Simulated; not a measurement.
# Simulated STM of Ni(531)

Wanted: filled- and empty-state images of Ni(531).

Method: plane-wave DFT, PBE, built-in PAW, in the first sound run; inputs show where later runs differ.

## 1. The starting structure

The cell holds 11 atoms: 11 Ni. Cell: a = 4.311 Å, b = 4.311 Å, c = 22.950 Å, α = 90.0°, β = 90.0°, γ = 99.6°. Vacuum lies along c.

## 2. Relaxing the slab

The structure is relaxed first, because levels and dipoles at a surface follow the positions of the outer atoms.

input.yaml reads:

```yaml
crystal:
  lattice:
    - [4.31110195, 0.0, 0.0]
    - [-0.71851699, 4.25080385, 0.0]
    - [0.0, 0.0, 22.9498859533]
  atoms:
    - { symbol: Ni, position: [0.77142857, 0.62857143, 0.3703722109], spin: 0.7 }
    - { symbol: Ni, position: [0.02857143, 0.17142857, 0.3962977687], spin: 0.7 }
    - { symbol: Ni, position: [0.28571429, 0.71428571, 0.4222233265], spin: 0.7 }
    - { symbol: Ni, position: [0.54285714, 0.25714286, 0.4481488844], spin: 0.7 }
    - { symbol: Ni, position: [0.8, 0.8, 0.4740744422], spin: 0.7 }
    - { symbol: Ni, position: [0.05714286, 0.34285714, 0.5], spin: 0.7 }
    - { symbol: Ni, position: [0.31428571, 0.88571429, 0.5259255578], spin: 0.7 }
    - { symbol: Ni, position: [0.57142857, 0.42857143, 0.5518511156], spin: 0.7 }
    - { symbol: Ni, position: [0.82857143, 0.97142857, 0.5777766735], spin: 0.7 }
    - { symbol: Ni, position: [0.08571429, 0.51428571, 0.6037022313], spin: 0.7 }
    - { symbol: Ni, position: [0.34285714, 0.05714286, 0.6296277891], spin: 0.7 }
magnetization:
  spin_polarized: true
kpoints:
  mp_grid: { grid: [7, 7, 1] }
hamiltonian:
  xc: pbe
scf:
  occupations: { method: fermi_dirac, width: 0.1 }
  convergence: { dr2_threshold: 1.0e-08 }
efield:
  axis: 3
  dipole_correction: true
  ramp_position: 0.97
  ramp_width: 0.06
relax:
  f_tol: 0.015
  max_steps: 90
  constraints: [{ sites: [0, 1, 2] }]
output:
  write_potential: true
  write_density: true
  volumetric_format: npy
```

Run with:

```
> dft run input.yaml --threads 4 --pin off --max-ram 12288MiB --backend cpu --events-out ev --progress --plain --runs-dir out
```

Numbers of over 12 decimals in the logs are rounded to 6 here.

Log:

```text
Engine: dft, x86_64-unknown-linux-gnu
Pseudopotentials: kind: paw
Pseudopotential: Ni, paw, valence charge 18, recommended cutoff 420 eV (normal), Ni.paw
Functional definition: PBE
  parameter kappa = 0.804
  parameter beta = 0.066725
  exchange = pbe_x(kappa = kappa, mu = beta*pi^2/3)
  correlation = pbe_c(beta = beta)
Crystal: 11 atoms, lattice volume = 420.572 Å³
Basis set: ecut = 420 eV, 8183 PW (Γ), exchange–correlation on 60×60×320 points (8 copies of the dense FFT grid, shifted against one another)
Bands: 124, of which v1, the nominal top of the filled ones, is band 99 counted from 1 (98 counted from 0)
Symmetry: 1 space group operations
k-points: 25 of 49 (time reversal used)
Non-local potential: Ni, projectors of the file, l = 0: 3, l = 1: 2, l = 2: 3, l = 3: 1
PAW form: soft (Blöchl's): semilocal exchange-correlation on the pseudo side does not see the compensation charge
PAW one-centre angular grid: Ni, 590 points (default); XC on 64 Gauss nodes
Initial density: superposition of atomic densities (neutral atoms: chi_scale 0, normalization atom)
Starting moments: Σ|m| = 7.7 μB on 11 of 11 sites
Initial wavefunctions: pseudopotential atomic-orbital guess
Functional: x = pbe(κ = 0.804, μ = 0.219515), c = pbe(β = 0.066725)
SCF iter   1: F=—  HF=-64220.827646 eV  |F-HF|=—  |Δ(HF+E_count)|=         —  Δρ=2.21e-2 (↑1.71e-2 ↓2.21e-2)  dr2=1.20e1  dr2_m=8.23e-1  M=8.398 μB ∫|m|=8.725 μB  β_m=1.00  ethr=3.10e-3  p=0.000 e·Å  D=1.57e-13 V/Å  ΔV_dip=-0.00 eV  dr2_dipole=2.13e-9  V_vac-E_F(+/−)=7.06/7.06 eV  ⟨swp⟩=10.3  Hψ=31408  notcnv=0  defer=331
Mixer restart at iter 1: flushing history
efield: sawtooth ramp at fractional position 0.9700 (set: `efield.ramp_position`, or a place that a band, a saddle search or an elastic batch's reference lends), width 0.0600; the density the first Hamiltonian is built on has a dipole p = 0.000 e·Å; the dipole correction subtracts the counter field D = 1.57e-13 V/Å, which shifts the + side's vacuum level by -0.00 eV against the − side's; the planar-averaged density in the ramp window peaks in size at 3.1e-5 e/Å³
preconditioner: auto → LDOS  [metal: Δε(μ)=0.005 eV  Ē_g=6.804 eV  σ=0.100 eV  W_gap=0.01  n_scr=104 (ndim 8)  ℏωp=19.0 eV  f_vac=0.632  D(μ)=23.92/eV (n_scr^D=242)]
spin=Collinear: LDOS preconditioning applied to the charge; magnetization (m = ρ↑ − ρ↓) channel mixes plain (no charge-response kernel on spin).
SCF iter   2: F=—  HF=-64222.582319 eV  |F-HF|=—  |Δ(HF+E_count)|=    1.75e0  Δρ=1.44e-2 (↑1.44e-2 ↓1.15e-2)  dr2=3.23e0  dr2_m=2.04e-2  M=8.310 μB ∫|m|=9.002 μB  β_m=0.34  ethr=3.10e-3  p=0.001 e·Å  D=3.32e-4 V/Å  ΔV_dip=-0.01 eV  dr2_dipole=1.05e-5  V_vac-E_F(+/−)=5.97/5.98 eV  ⟨swp⟩=2.2  Hψ=10371  notcnv=0  defer=532
density mixer auto → msr1: a metal under ldos (density of states about μ 3.88 of a free-electron gas's, 104 screened modes)
SCF iter   3: F=—  HF=-64226.979402 eV  |F-HF|=—  |Δ(HF+E_count)|=    4.40e0  Δρ=4.73e-3 (↑4.73e-3 ↓4.44e-3)  dr2=5.19e-1  dr2_m=9.24e-3  M=8.336 μB ∫|m|=9.135 μB  β_m=0.44  ethr=1.63e-3  p=0.001 e·Å  D=3.80e-4 V/Å  ΔV_dip=-0.01 eV  dr2_dipole=2.16e-5  V_vac-E_F(+/−)=5.34/5.35 eV  ⟨swp⟩=2.3  Hψ=9762  notcnv=0  defer=532
SCF iter   4: F=—  HF=-64230.434454 eV  |F-HF|=—  |Δ(HF+E_count)|=    3.46e0  Δρ=6.78e-3 (↑4.51e-3 ↓6.78e-3)  dr2=3.43e-1  dr2_m=1.14e-2  M=8.169 μB ∫|m|=9.126 μB  β_m=0.72  ethr=2.62e-4  p=0.001 e·Å  D=3.32e-4 V/Å  ΔV_dip=-0.01 eV  dr2_dipole=4.55e-5  V_vac-E_F(+/−)=4.76/4.77 eV  ⟨swp⟩=2.6  Hψ=10238  notcnv=0  defer=511
SCF iter   5: F=—  HF=-64231.649821 eV  |F-HF|=—  |Δ(HF+E_count)|=    1.22e0  Δρ=4.36e-3 (↑2.88e-3 ↓4.36e-3)  dr2=1.33e-1  dr2_m=4.42e-3  M=7.963 μB ∫|m|=9.002 μB  β_m=0.64  ethr=1.73e-4  p=-0.000 e·Å  D=-1.28e-4 V/Å  ΔV_dip=0.00 eV  dr2_dipole=2.20e-5  V_vac-E_F(+/−)=4.55/4.55 eV  ⟨swp⟩=2.2  Hψ=11336  notcnv=0  defer=514
SCF iter   6: F=—  HF=-64231.642597 eV  |F-HF|=—  |Δ(HF+E_count)|=         —  Δρ=3.27e-3 (↑7.92e-4 ↓3.27e-3)  dr2=4.02e-2  dr2_m=1.30e-2  M=7.763 μB ∫|m|=8.787 μB  β_m=0.64  ethr=6.70e-5  p=0.000 e·Å  D=4.62e-5 V/Å  ΔV_dip=-0.00 eV  dr2_dipole=6.24e-7  V_vac-E_F(+/−)=4.54/4.54 eV  ⟨swp⟩=2.1  Hψ=10231  notcnv=0  defer=536
SCF iter   7: F=—  HF=-64231.643676 eV  |F-HF|=—  |Δ(HF+E_count)|=   1.08e-3  Δρ=1.82e-3 (↑7.28e-4 ↓1.82e-3)  dr2=1.36e-2  dr2_m=2.39e-3  M=7.751 μB ∫|m|=8.775 μB  β_m=0.73  ethr=2.03e-5  p=-0.000 e·Å  D=-2.55e-5 V/Å  ΔV_dip=0.00 eV  dr2_dipole=4.86e-7  V_vac-E_F(+/−)=4.48/4.48 eV  ⟨swp⟩=2.0  Hψ=8308  notcnv=0  defer=536
SCF iter   8: F=—  HF=-64231.642216 eV  |F-HF|=—  |Δ(HF+E_count)|=   1.46e-3  Δρ=5.61e-4 (↑3.31e-4 ↓5.61e-4)  dr2=2.28e-3  dr2_m=1.16e-4  M=7.744 μB ∫|m|=8.761 μB  β_m=0.71  ethr=6.87e-6  p=0.000 e·Å  D=1.24e-4 V/Å  ΔV_dip=-0.00 eV  dr2_dipole=4.27e-6  V_vac-E_F(+/−)=4.47/4.47 eV  ⟨swp⟩=2.0  Hψ=9254  notcnv=0  defer=536
SCF iter   9: F=—  HF=-64231.642513 eV  |F-HF|=—  |Δ(HF+E_count)|=   2.96e-4  Δρ=2.40e-4 (↑1.56e-4 ↓2.40e-4)  dr2=3.54e-4  dr2_m=3.37e-5  M=7.738 μB ∫|m|=8.758 μB  β_m=0.67  ethr=1.15e-6  p=-0.000 e·Å  D=-9.14e-5 V/Å  ΔV_dip=0.00 eV  dr2_dipole=1.79e-6  V_vac-E_F(+/−)=4.45/4.45 eV  ⟨swp⟩=2.4  Hψ=11371  notcnv=0  defer=536
SCF iter  10: F=—  HF=-64231.642435 eV  |F-HF|=—  |Δ(HF+E_count)|=   7.79e-5  Δρ=1.31e-4 (↑9.53e-5 ↓1.31e-4)  dr2=1.07e-4  dr2_m=8.41e-6  M=7.736 μB ∫|m|=8.758 μB  β_m=0.60  ethr=1.79e-7  p=0.000 e·Å  D=5.13e-5 V/Å  ΔV_dip=-0.00 eV  dr2_dipole=4.93e-7  V_vac-E_F(+/−)=4.44/4.44 eV  ⟨swp⟩=2.7  Hψ=12745  notcnv=0  defer=536
SCF iter  11: F=—  HF=-64231.642444 eV  |F-HF|=—  |Δ(HF+E_count)|=   9.54e-6  Δρ=4.11e-5 (↑3.89e-5 ↓4.11e-5)  dr2=1.25e-5  dr2_m=1.68e-6  M=7.738 μB ∫|m|=8.760 μB  β_m=0.55  ethr=5.39e-8  p=-0.000 e·Å  D=-2.30e-8 V/Å  ΔV_dip=0.00 eV  dr2_dipole=6.37e-9  V_vac-E_F(+/−)=4.44/4.44 eV  ⟨swp⟩=2.1  Hψ=9396  notcnv=0  defer=536
SCF iter  12: F=—  HF=-64231.642447 eV  |F-HF|=—  |Δ(HF+E_count)|=   2.86e-6  Δρ=1.45e-5 (↑1.45e-5 ↓1.32e-5)  dr2=4.27e-7  dr2_m=5.45e-7  M=7.738 μB ∫|m|=8.761 μB  β_m=0.67  ethr=6.31e-9  p=0.000 e·Å  D=7.06e-7 V/Å  ΔV_dip=-0.00 eV  dr2_dipole=1.08e-9  V_vac-E_F(+/−)=4.44/4.44 eV  ⟨swp⟩=2.0  Hψ=8753  notcnv=0  defer=536
SCF iter  13: F=—  HF=-64231.642448 eV  |F-HF|=—  |Δ(HF+E_count)|=   5.28e-7  Δρ=6.68e-6 (↑2.50e-6 ↓6.68e-6)  dr2=1.54e-7  dr2_m=4.26e-8  M=7.738 μB ∫|m|=8.761 μB  β_m=0.71  ethr=2.16e-10  p=0.000 e·Å  D=2.60e-7 V/Å  ΔV_dip=-0.00 eV  dr2_dipole=3.39e-10  V_vac-E_F(+/−)=4.44/4.44 eV  ⟨swp⟩=2.7  Hψ=13021  notcnv=0  defer=536
[...]
SCF iter   4: F=—  HF=-64231.760113 eV  |F-HF|=—  |Δ(HF+E_count)|=   4.46e-5  Δρ=8.06e-5 (↑8.06e-5 ↓7.96e-5)  dr2=3.54e-5  dr2_m=1.18e-5  M=7.698 μB ∫|m|=8.691 μB  β_m=0.49  ethr=7.52e-8  p=-0.010 e·Å  D=-4.23e-3 V/Å  ΔV_dip=0.10 eV  dr2_dipole=7.98e-7  V_vac-E_F(+/−)=4.51/4.42 eV  ⟨swp⟩=2.0  Hψ=10748  notcnv=0  defer=544
SCF iter   5: F=—  HF=-64231.760135 eV  |F-HF|=—  |Δ(HF+E_count)|=   2.18e-5  Δρ=3.47e-5 (↑3.47e-5 ↓3.32e-5)  dr2=3.98e-6  dr2_m=2.75e-6  M=7.699 μB ∫|m|=8.692 μB  β_m=0.63  ethr=1.79e-8  p=-0.010 e·Å  D=-4.13e-3 V/Å  ΔV_dip=0.09 eV  dr2_dipole=1.34e-7  V_vac-E_F(+/−)=4.51/4.42 eV  ⟨swp⟩=2.0  Hψ=10842  notcnv=0  defer=544
SCF iter   6: F=—  HF=-64231.760143 eV  |F-HF|=—  |Δ(HF+E_count)|=   8.01e-6  Δρ=2.33e-5 (↑9.94e-6 ↓2.33e-5)  dr2=2.63e-6  dr2_m=6.70e-7  M=7.700 μB ∫|m|=8.693 μB  β_m=0.75  ethr=2.01e-9  p=-0.009 e·Å  D=-4.06e-3 V/Å  ΔV_dip=0.09 eV  dr2_dipole=1.15e-7  V_vac-E_F(+/−)=4.51/4.42 eV  ⟨swp⟩=2.7  Hψ=12026  notcnv=0  defer=544
SCF iter   7: F=—  HF=-64231.760144 eV  |F-HF|=—  |Δ(HF+E_count)|=   8.57e-7  Δρ=1.04e-5 (↑1.04e-5 ↓8.53e-6)  dr2=5.28e-7  dr2_m=2.10e-7  M=7.700 μB ∫|m|=8.694 μB  β_m=0.77  ethr=1.33e-9  p=-0.009 e·Å  D=-4.04e-3 V/Å  ΔV_dip=0.09 eV  dr2_dipole=1.38e-8  V_vac-E_F(+/−)=4.51/4.42 eV  ⟨swp⟩=2.0  Hψ=9049  notcnv=0  defer=544
SCF iter   8: F=—  HF=-64231.760144 eV  |F-HF|=—  |Δ(HF+E_count)|=   4.66e-7  Δρ=8.29e-6 (↑6.99e-6 ↓8.29e-6)  dr2=5.57e-7  dr2_m=2.20e-8  M=7.700 μB ∫|m|=8.694 μB  β_m=0.65  ethr=2.67e-10  p=-0.009 e·Å  D=-4.04e-3 V/Å  ΔV_dip=0.09 eV  dr2_dipole=9.80e-9  V_vac-E_F(+/−)=4.51/4.42 eV  ⟨swp⟩=2.7  Hψ=12343  notcnv=0  defer=544
SCF iter   9: F=—  HF=-64231.760144 eV  |F-HF|=—  |Δ(HF+E_count)|=   1.48e-7  Δρ=2.58e-6 (↑2.58e-6 ↓1.71e-6)  dr2=6.83e-8  dr2_m=4.07e-9  M=7.700 μB ∫|m|=8.694 μB  β_m=0.59  ethr=2.67e-10  p=-0.009 e·Å  D=-4.03e-3 V/Å  ΔV_dip=0.09 eV  dr2_dipole=1.54e-8  V_vac-E_F(+/−)=4.51/4.42 eV  ⟨swp⟩=2.6  Hψ=11719  notcnv=0  defer=544
SCF iter  10: F=—  HF=-64231.760144 eV  |F-HF|=—  |Δ(HF+E_count)|=   1.39e-8  Δρ=1.36e-6 (↑5.41e-7 ↓1.36e-6)  dr2=9.75e-9  dr2_m=1.72e-9  M=7.700 μB ∫|m|=8.694 μB  β_m=0.57  ethr=3.45e-11  p=-0.009 e·Å  D=-4.03e-3 V/Å  ΔV_dip=0.09 eV  dr2_dipole=1.84e-10  V_vac-E_F(+/−)=4.51/4.42 eV  ⟨swp⟩=2.0  Hψ=9122  notcnv=0  defer=544
SCF iter  11: F=—  HF=-64231.760144 eV  |F-HF|=—  |Δ(HF+E_count)|=   4.03e-9  Δρ=5.88e-7 (↑5.88e-7 ↓3.08e-7)  dr2=1.02e-9  dr2_m=5.57e-10  M=7.700 μB ∫|m|=8.694 μB  β_m=0.65  ethr=4.92e-12  p=-0.009 e·Å  D=-4.03e-3 V/Å  ΔV_dip=0.09 eV  dr2_dipole=3.13e-11  V_vac-E_F(+/−)=4.51/4.42 eV  ⟨swp⟩=2.0  Hψ=8995  notcnv=0  defer=544
SCF iter  12: F=-64231.760144 eV  HF=-64231.760144 eV  |F-HF|=1.75e-10  |Δ(HF+E_count)|=   4.97e-9  Δρ=6.81e-7 (↑1.19e-7 ↓6.81e-7)  dr2=3.28e-9  dr2_m=4.04e-10  M=7.700 μB ∫|m|=8.694 μB  ethr=1.00e-12  p=-0.009 e·Å  D=-4.04e-3 V/Å  ΔV_dip=0.09 eV  dr2_dipole=4.47e-10  V_vac-E_F(+/−)=4.51/4.42 eV  ⟨swp⟩=6.0  Hψ=37997  notcnv=0
SCF 4 converged in 12 iterations: F = -64231.760144 eV  dr2 = 3.28e-9
relax step   4: F+E_penalty+E_count = -64231.76014394 eV  Δ(F+E_penalty+E_count) = -1.161e-3 eV  max|allowed force component| = 9.973e-3 eV/Å  Δτ_max = 0.0169 Å  (12 SCF iters, accepted)
NSCF: frozen V_eff on 25 k-points
the band table was solved once a step of the walk had ended and its energy, with any forces and stress, was formed, with the checks that follow a solve (33557 applications of the Hamiltonian). They found nothing against the state; the energy, forces and stress were not computed again (output.eigenvalues in the input reference)
WARN: The output density's exchange-correlation potential varies sharply where the density is thin. Do not read a vacuum level from v_tot or v_xc, or from such a field of the output density. On a cell that repeats whose density bears no net charge and no dipole along the vacuum's axis use v_es (v_loc + v_h of the components); under efield.dipole_correction with no amplitude use v_es + v_field, which holds any externa [...]
SCF converged after 12 iterations
Magnetization: 7.7004 μB (102.8502 up, 95.1498 down)
Absolute magnetization: 8.7020 μB (∫|ρ↑−ρ↓|, with the PAW one-centre terms)
Spin contamination: 0.1036 ħ² per cell (⟨S²⟩ above its minimum at these occupations)
Per-site moments (μB) at R_I (Å): [(0.824570, 0.996319), (0.776035, 1.005934), (0.703194, 1.008358), (0.688075, 1.001051), (0.686709, 0.996319), (0.737323, 1.004764), (0.678354, 0.971864), (0.686981, 0.990241), (0.701774, 0.993442), (0.776151, 1.004764), (0.817540, 0.971864)]
Free energy (F): -64231.760144 eV
Harris-Foulkes:  -64231.760144 eV  (|F-HF|=1.75e-10)
Internal energy: -64231.107531 eV  (E = F + TS)
E sigma→0 (E₀):  -64231.433837 eV
Entropy (-TS):   -0.652613 eV (-59.328 meV/atom)
Fermi energy:    2.022034 eV
Dipole field:    D = -0.004016 V/Å  (p = -0.009334 e·Å, saw-weighted, corrected)
Work function:   Φ+ = 4.5074 eV   Φ− = 4.4152 eV
Levels:          The Fermi level and band energies are counted from a zero that moves with the ramp; work functions are not
--- Per-component energies (eV) ---
  E_band       = -6287.044525
  E_kinetic    = 3096.575881
  E_local      = -421801.122525  (includes V_loc(G=0)·N_el)
  E_nonlocal   = 7015.835032
  E_hartree    = 206200.876156
  E_xc         = -921.612451
  E_vxc        = -1187.371631  (∫ρ·V_xc dr)
  E_paw        = -17946.288071  (= ΣΔE_a)
  E_vpaw       = -5812.683563  (= ΣTr[D̂ρ^β])
  E_aug_tail   = 0.005858  (compensation charges beyond the density's cutoff)
  E_efield     = 0.000019  (sawtooth field / dipole correction)
  E_vefield    = -0.044824  (∫n·V_field dr)
  E_ewald      = 160124.622570
  E_smearing   = -0.652613  (= −TS)
  E_closure    = -0.000000  (closes the sum)
  Σ components = -64231.760144   (vs F -64231.760144, Δ=0.00e0)
--- Forces (eV/Å), atoms counted from 1 ---
  atom   1  Ni     0.10514588     0.06735659     0.55290974
  atom   2  Ni    -0.02585012     0.01744536    -0.05534350
  atom   3  Ni    -0.07909214    -0.08893873    -0.50741701
  atom   4  Ni     0.00099841     0.00048763     0.00282377
  atom   5  Ni    -0.00009807     0.00436551     0.00870378
  atom   6  Ni     0.00126665     0.00204015     0.00264802
  atom   7  Ni     0.00022421    -0.00072817     0.00721693
  atom   8  Ni    -0.00341998     0.00005931    -0.00284765
  atom   9  Ni     0.00192790    -0.00245787    -0.00066399
  atom  10  Ni     0.00340245    -0.00405084     0.00191554
  atom  11  Ni    -0.00451143     0.00442581    -0.00997270
  max |Σ_I F_I| component: 2.71e-5 eV/Å
--- Band table (eV; the first three rows and the last of 50) ---
  k-point 0 ↑: bands = [... 95 lower, 1.2103, 1.2580, 1.3027, 1.3217, 1.3613, 1.4150, 1.4248, 2.7818, ... 21 higher]
  k-point 1 ↑: bands = [... 95 lower, 1.2378, 1.2668, 1.3385, 1.3509, 1.3872, 1.4069, 1.4424, 2.1748, ... 21 higher]
  k-point 2 ↑: bands = [... 95 lower, 1.2452, 1.2800, 1.3082, 1.3512, 1.3839, 1.4284, 1.4667, 1.7295, ... 21 higher]
  k-point 24 ↓: bands = [... 95 lower, 2.0547, 2.1132, 2.1346, 2.1637, 2.2187, 2.3154, 2.3602, 2.5431, ... 21 higher]
--- Relaxed structure (4 steps of the walk, 4 accepted, 0 SCFs on fresh bases) ---
  F+E_penalty+E_count = -64231.76014394 eV   max|allowed force component| = 9.973e-3 eV/Å
  atoms:
    - { symbol: Ni, position: [0.77142857, 0.62857143, 0.370372] }
    - { symbol: Ni, position: [0.028571, 0.171429, 0.3962977687] }
    - { symbol: Ni, position: [0.285714, 0.71428571, 0.422223] }
    - { symbol: Ni, position: [0.541868, 0.254073, 0.443750] }
    - { symbol: Ni, position: [0.797323, 0.797399, 0.470862] }
    - { symbol: Ni, position: [0.055624, 0.341158, 0.498016] }
    - { symbol: Ni, position: [0.315800, 0.889146, 0.523811] }
    - { symbol: Ni, position: [0.573772, 0.435253, 0.550812] }
    - { symbol: Ni, position: [0.825307, 0.972696, 0.576224] }
    - { symbol: Ni, position: [0.085574, 0.516575, 0.599056] }
    - { symbol: Ni, position: [0.336332, 0.058764, 0.621535] }
```

Run time: 3.9 min. Hardware: 4 threads of Intel Xeon 6975P-C (Granite Rapids), shared host; peak memory 2.5 GiB.

The steps of the relaxation:

```csv
step,energy less that of the first step (eV),largest force component (eV/Å)
1,0.0000,0.8514
2,-0.0688,0.5301
3,-0.1165,0.1059
4,-0.1177,0.0100
```

The atoms that moved most (Å):

```csv
atom,dx,dy,dz,length
Ni11,-0.029,0.007,-0.186,0.188
Ni10,-0.002,0.010,-0.107,0.107
Ni4,-0.002,-0.013,-0.101,0.102
Ni5,-0.010,-0.011,-0.074,0.075
Ni7,0.004,0.015,-0.049,0.051
Ni6,-0.005,-0.007,-0.046,0.046
Ni9,-0.015,0.005,-0.036,0.039
Ni8,0.005,0.028,-0.024,0.037
```

This step gave:

- energy at zero smearing: -64231.4338 eV
- total moment: 7.700 μB
- work function, upper face: 4.507 eV
- work function, lower face: 4.415 eV
- dipole along the normal: -0.009334 e·Å
- step between the vacuum levels: 0.09214 eV

Site moment by atom:

| atom | site moment (μB) |
| --- | --- |
| Ni1 | 0.825 |
| Ni2 | 0.776 |
| Ni3 | 0.703 |
| Ni4 | 0.688 |
| Ni5 | 0.687 |
| Ni6 | 0.737 |
| Ni7 | 0.678 |
| Ni8 | 0.687 |
| Ni9 | 0.702 |
| Ni10 | 0.776 |
| Ni11 | 0.818 |

The relaxation took 4 steps and lowered the energy by 0.12 eV; the largest force on the free atoms ends at 0.0100 eV/Å.

The work function of the upper face is 4.51 eV.

[end of part 1 of 3]

[Logs are printed without paths, hosts, clocks, repeated set-up lines and the standing remarks that a program may print on its own settings, such as how far it seeks lower states.]

[Hosts, paths, dates, database ids (printed as entryN), source tags and the programs' standing remarks are cut or masked in the printed files.]
